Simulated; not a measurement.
## Charge state +1 of B_Si in SiC (F-43m)

One charge state (+1) of a substitutional impurity in SiC (F-43m), run in a cell of 54 host atoms with 1 Si taken out and 1 B put in.

Program: an electronic-structure code. Level of theory: plane-wave PAW DFT, r2SCAN, HSE06 and PBE0; relaxation and single points of a defect supercell at fixed charge in a uniform background. Results are calculated unless marked as measured.

This is a report of a sequence of runs, with most program output left out.

In doubt: a hybrid run on one k-point (step 3), which bears on gaps, levels and energies.

### 1. The structure

The cell holds 54 atoms: 26 Si, 27 C and 1 B. Cell: a = 9.242 Å, b = 9.242 Å, c = 9.242 Å, α = 60.0°, β = 60.0°, γ = 60.0°. It derives from SiC (space group F-43m). Nearest the centre at fractional (0.333, 0.667, 0.667): B35 at 0.00 Å, C30 at 1.89 Å, C34 at 1.89 Å, C36 at 1.89 Å, C18 at 1.89 Å, Si25 at 3.08 Å, Si23 at 3.08 Å, Si13 at 3.08 Å. The cell carries charge +1.

As a file:

```xyz
54
Lattice="0.0000 6.5349 6.5349 6.5349 0.0000 6.5349 6.5349 6.5349 0.0000" Properties=species:S:1:pos:R:3 pbc="T T T"
Si    0.0000    0.0000    0.0000
C     1.0891    1.0891    1.0891
Si    2.1783    2.1783    0.0000
C     3.2674    3.2674    1.0891
Si    4.3566    4.3566    0.0000
C     5.4457    5.4457    1.0891
Si    2.1783    0.0000    2.1783
C     3.2674    1.0891    3.2674
Si    4.3566    2.1783    2.1783
C     5.4457    3.2674    3.2674
Si    6.5349    4.3566    2.1783
C     7.6240    5.4457    3.2674
Si    4.3566    0.0000    4.3566
C     5.4457    1.0891    5.4457
Si    6.5349    2.1783    4.3566
C     7.6240    3.2674    5.4457
Si    8.7132    4.3566    4.3566
C     9.8023    5.4457    5.4457
Si    0.0000    2.1783    2.1783
C     1.0891    3.2674    3.2674
Si    2.1783    4.3566    2.1783
C     3.2674    5.4457    3.2674
Si    4.3566    6.5349    2.1783
C     5.4457    7.6240    3.2674
Si    2.1783    2.1783    4.3566
C     3.2674    3.2674    5.4457
Si    4.3566    4.3566    4.3566
C     5.4457    5.4457    5.4457
Si    6.5349    6.5349    4.3566
C     7.6240    7.6240    5.4457
Si    4.3566    2.1783    6.5349
C     5.4457    3.2674    7.6240
Si    6.5349    4.3566    6.5349
C     7.6240    5.4457    7.6240
B     8.7132    6.5349    6.5349
C     9.8023    7.6240    7.6240
Si    0.0000    4.3566    4.3566
C     1.0891    5.4457    5.4457
Si    2.1783    6.5349    4.3566
C     3.2674    7.6240    5.4457
Si    4.3566    8.7132    4.3566
C     5.4457    9.8023    5.4457
Si    2.1783    4.3566    6.5349
C     3.2674    5.4457    7.6240
Si    4.3566    6.5349    6.5349
C     5.4457    7.6240    7.6240
Si    6.5349    8.7132    6.5349
C     7.6240    9.8023    7.6240
Si    4.3566    4.3566    8.7132
C     5.4457    5.4457    9.8023
Si    6.5349    6.5349    8.7132
C     7.6240    7.6240    9.8023
Si    8.7132    8.7132    8.7132
C     9.8023    9.8023    9.8023
```

The host's dielectric constants go in as inputs: 7.06 for the electrons alone, 10.43 with the ions, computed on the host (DFPT, PBEsol, on the r2SCAN cell), and a cell off the functional's own equilibrium shifts the ionic part.

The cell's shortest repeat is 9.2 Å.

### 2. Relaxing the atoms, r2SCAN

Each atom starts 0.05 Å or so off its site in a random direction: a symmetric start keeps its symmetry, and would miss off-centre moves and Jahn–Teller distortions. Forces are taken on a 2×2×2 shifted mesh. The cell holds 1 electron fewer than the neutral one, with a uniform background that keeps it neutral on the whole.

The input, qp1.relax/input.yaml:

```yaml
crystal:
  lattice:
    - [0.0, 2.17829624, 2.17829624]
    - [2.17829624, 0.0, 2.17829624]
    - [2.17829624, 2.17829624, 0.0]
  atoms:
    - { symbol: Si, position: [0.0, 0.0, 0.0] }
    - { symbol: C, position: [0.25, 0.25, 0.25] }
  supercell: [3, 3, 3]
  defects: [{ substitution: { at: 34, symbol: B } }]
total_charge: 1
basis:
  ecutwfc: 500
  xc_grid: 2
hamiltonian:
  xc: r2scan
  pseudopotentials: { kind: paw, paw: { folder: soft_1 } }
kpoints:
  mp_grid: { grid: [2, 2, 2], shift: [0.5, 0.5, 0.5] }
scf:
  occupations: { method: fixed }
  max_iter: 100
output:
  forces: true
  charged_corrections:
    epsilon: 7.06
    static_epsilon: 10.43
    defect_position: [0.333333, 0.666667, 0.666667]
relax:
  f_tol: 0.02
  max_steps: 60
  random_displacement: { amplitude: 0.05, seed: 4577 }
checkpoint:
  write: "../qp1.relax.run"
  compress: false
  write_wavefunctions: true
  write_every: 100000
```

Launch:

```console
> dft run input.yaml --threads 8 --pin off --max-ram 18841MiB --backend cpu --events-out ev --progress --plain --runs-dir out
```

Elapsed: 68 s, on 8 threads of Arm Neoverse V2, shared host; peak memory 2.8 GiB.

Relaxation path:

```
step  energy less that of the first step (eV)  largest force component (eV/Å)
   1                                   0.0000                          2.3236
   2                                  -1.6554                          1.2789
   3                                  -2.0210                          1.1381
   4                                  -2.1447                          0.1794
   5                                  -2.1534                          0.0867
   6                                  -2.1553                          0.0232
   7                                  -2.1556                          0.0151
```

The atoms that moved most (Å, from the sites as typed, ahead of the random displacement, the mean shift of all atoms taken out):

```
atom      dx      dy      dz  length
 C36  -0.079  -0.079  -0.076   0.135
 C18  -0.073   0.060   0.068   0.116
 C30   0.060  -0.073   0.068   0.116
 C34   0.046   0.046  -0.055   0.085
 B35   0.046   0.044  -0.008   0.064
Si17   0.002   0.027   0.026   0.038
Si29   0.027   0.001   0.026   0.037
Si33   0.025   0.025  -0.001   0.036
```

The largest force component ends at 0.0151 eV/Å, within the tolerance of 0.02 eV/Å. The energy fell by 2.16 eV, counted from the randomly displaced start.

Neighbours of B35 at the end:

```
atom  distance (Å)
 C36         1.705
 C18         1.767
 C30         1.769
 C34         1.859
Si31         2.995
Si13         3.014
Si25         3.015
Si23         3.028
Si53         3.029
 Si5         3.050
Si47         3.052
Si17         3.069
Si29         3.070
Si21         3.084
Si51         3.085
```

### 3. Geometry, HSE06

A change of functional changes the forces, most of all where a carrier localises, so the structure is relaxed again under HSE06.

The sampling is now one point at (¼, ¼, ¼).

The input, qp1.hrelax/input.yaml:

```yaml
crystal:
  checkpoint: "../qp1.relax.run"
  host: checkpoint
total_charge: 1
basis:
  ecutwfc: 420
  xc_grid: 2
hamiltonian:
  xc: hse06
  pseudopotentials: { kind: paw, paw: { folder: soft_1 } }
kpoints:
  mp_grid: { grid: [1, 1, 1], shift: [0.25, 0.25, 0.25] }
scf:
  occupations: { method: fixed }
  max_iter: 100
output:
  forces: true
  charged_corrections:
    epsilon: 7.06
    static_epsilon: 10.43
    defect_position: [0.333333, 0.666667, 0.666667]
relax:
  f_tol: 0.03
  max_steps: 40
  escape_saddle: false
checkpoint:
  write: "../qp1.hrelax.run"
  compress: false
  write_wavefunctions: true
  write_every: 100000
```

Elapsed: 3.2 min, on 8 threads; peak memory 1.3 GiB.

Relaxation path:

```
step  energy less that of the first step (eV)  largest force component (eV/Å)
   1                                   0.0000                          0.7424
   2                                  -0.0683                          0.4901
   3                                  -0.2456                          0.5057
   4                                  -0.3456                          0.7072
   5                                  -0.4821                          0.2904
   6                                  -0.5171                          0.2094
   7                                  -0.5100                          0.3689
   8                                  -0.5350                          0.0207
```

Relaxation step 7 was tried and not accepted.

The atoms that moved most (Å):

```
atom      dx      dy      dz  length
 C34  -0.245  -0.246   0.241   0.423
 B35   0.194   0.196  -0.226   0.356
Si33  -0.074  -0.074  -0.039   0.111
Si51  -0.058   0.036   0.053   0.087
Si21   0.036  -0.058   0.053   0.086
 C50  -0.022  -0.022   0.027   0.042
 C20  -0.022  -0.022   0.027   0.042
 C32  -0.023  -0.023   0.024   0.040
```

The largest force component ends at 0.0207 eV/Å, within the tolerance of 0.03 eV/Å. The energy fell by 0.53 eV.

Neighbours of B35 at the end:

```
atom  distance (Å)
 C36         1.644
 C30         1.656
 C18         1.656
 C34         2.637
Si31         2.729
Si13         2.745
Si25         2.745
Si53         3.062
Si23         3.062
Si47         3.076
 Si5         3.076
Si29         3.081
Si17         3.081
```

### 4. Single point on the relaxed structure

Defect states can disperse in a cell of this size, so the energy is taken again at a 2×2×2 shifted mesh, on the relaxed structure. This run also reports how far each state near the gap is spread.

The sampling is now a 2×2×2 shifted mesh.

The input, qp1.hyb/input.yaml:

```yaml
crystal:
  checkpoint: "../qp1.hrelax.run"
  host: checkpoint
total_charge: 1
basis:
  ecutwfc: 420
  xc_grid: 2
hamiltonian:
  xc: hse06
  pseudopotentials: { kind: paw, paw: { folder: soft_1 } }
kpoints:
  mp_grid: { grid: [2, 2, 2], shift: [0.5, 0.5, 0.5] }
scf:
  occupations: { method: fixed }
  max_iter: 100
output:
  forces: true
  charged_corrections:
    epsilon: 7.06
    static_epsilon: 10.43
    defect_position: [0.333333, 0.666667, 0.666667]
  eigenvalues: true
  eigenstates: { localisation: true }
  populations: true
checkpoint:
  read: "../qp1.hrelax.run"
  write: "../qp1.hyb.run"
  compress: false
  write_wavefunctions: false
  write_every: 100000
```

Wall time 2.2 min (8 threads); peak memory 5.9 GiB.

Under HSE06 at a 2×2×2 shifted mesh the largest force component on this structure is 0.29 eV/Å, so it isn't at rest in these settings.

States next to the filling edge at the first k-point, on the run's own zero (eigenstates.tsv). The participation number counts the atoms that a state is spread over, of 54; bands count from 0.

```
spin  band  energy (eV)  occupation  participation  largest share on  share
both   101        7.931        2.00           36.3               C12   0.06
both   102        7.941        2.00           34.2               C18   0.06
both   103        8.034        2.00           37.3               C36   0.06
both   104        8.082        2.00           34.6               C36   0.07
both   105        8.410        2.00           31.8               C10   0.05
both   106        8.580        2.00           37.8               C36   0.05
both   107        9.680        0.00            4.7               C34   0.44
both   108       11.927        0.00           31.3               B35   0.12
both   109       12.181        0.00           48.3               Si9   0.03
both   110       12.250        0.00           48.6               Si9   0.03
both   111       12.757        0.00           42.5               B35   0.08
```

Under HSE06 at the first k-point of a 2×2×2 shifted mesh, the highest filled state is spread over 38 of 54 atoms, and the lowest empty one, 1.10 eV above it, is spread over 5 of 54 atoms.

Valence electrons by atom (Löwdin), nearest atoms first, with the excess over far atoms of the same element, which can also hold differences between inequivalent host sites (the log counts sites from 0):

```
atom  distance from the centre (Å)  electrons  excess
 B35                          0.42      2.829       -
 C36                          1.74      4.757  -0.174
 C18                          1.75      4.751  -0.181
 C30                          1.75      4.751  -0.181
 C34                          2.22      4.527  -0.405
Si23                          3.04      2.962   0.012
Si53                          3.04      2.962   0.012
 Si5                          3.05      2.962   0.012
```

### 5. Single point on the relaxed structure, PBE0

PBE0 on the same structure is run to see how far the result rests on the functional.

qp1.hyb2/input.yaml, as its differences from qp1.hyb/input.yaml of step 4:

```diff
@@ -8,3 +8,3 @@
 hamiltonian:
-  xc: hse06
+  xc: pbe0
   pseudopotentials: { kind: paw, paw: { folder: soft_1 } }
@@ -22,7 +22,5 @@
   eigenvalues: true
-  eigenstates: { localisation: true }
-  populations: true
 checkpoint:
   read: "../qp1.hrelax.run"
-  write: "../qp1.hyb.run"
+  write: "../qp1.hyb2.run"
   compress: false
```

Run time: 2.2 min. Hardware: 8 threads; peak memory 5.9 GiB; 15 min of CPU time.

Under PBE0 at a 2×2×2 shifted mesh the largest force component on this structure is 0.33 eV/Å, so it isn't at rest in these settings. Filled and empty levels lie 1.07 eV apart.

### 6. Results

```
charge                                                                 : +1
total moment                                                           : none, the run has no spin polarisation
energy gained in the first finished relaxation of this state as set up : 2.16 eV, from the randomly displaced start
largest displacement from the ideal sites (HSE06)                      : 0.42 Å, counted against the far atoms
neighbours of B35 (HSE06)                                              : C 1.64, C 1.66, C 1.66, C 2.64, Si 2.73, Si 2.74, Si 2.74 Å
move of B35 off its site                                               : 0.42 Å
highest filled state at the first k-point                              : spread over 38 of 54 atoms
lowest empty state at the first k-point                                : 1.10 eV above it, spread over 5 of 54 atoms
```

**Reading.** At charge +1 the cell relaxes by 2.16 eV from its start (a figure that depends in part on that start) in its first finished relaxation; after the last one (HSE06) atoms stand up to 0.42 Å from the ideal sites; at the first k-point the highest filled state is spread over 38 of 54 atoms and the lowest empty one lies 1.10 eV above it. The energy fell by 2.156 eV from the randomly displaced start; against the sites as typed, C36 ends farthest off, by 0.14 Å, once the mean shift is taken out. Under HSE06, first to last step the energy falls by 0.535 eV; the largest move, 0.42 Å, is that of C34. Under HSE06 at a 2×2×2 shifted mesh the largest force component on this structure is 0.29 eV/Å, so it isn't at rest in these settings. What this leaves open: the structures are those of HSE06; force components of up to 0.33 eV/Å remain in a run at the final settings.

[Logs are printed without paths, hosts, clocks, repeated set-up lines and the standing remarks that a program may print on its own settings, such as how far it seeks lower states.]

[Hosts, paths, dates, database ids (printed as entryN), source tags and the programs' standing remarks are cut or masked in the printed files.]

[A defect's name tells the site on which it was built; relaxed atoms can leave that site.]

[For some hosts the program warned that the k-mesh of the response run may be too coarse for force constants and the static dielectric constant; such warnings are not shown here.]
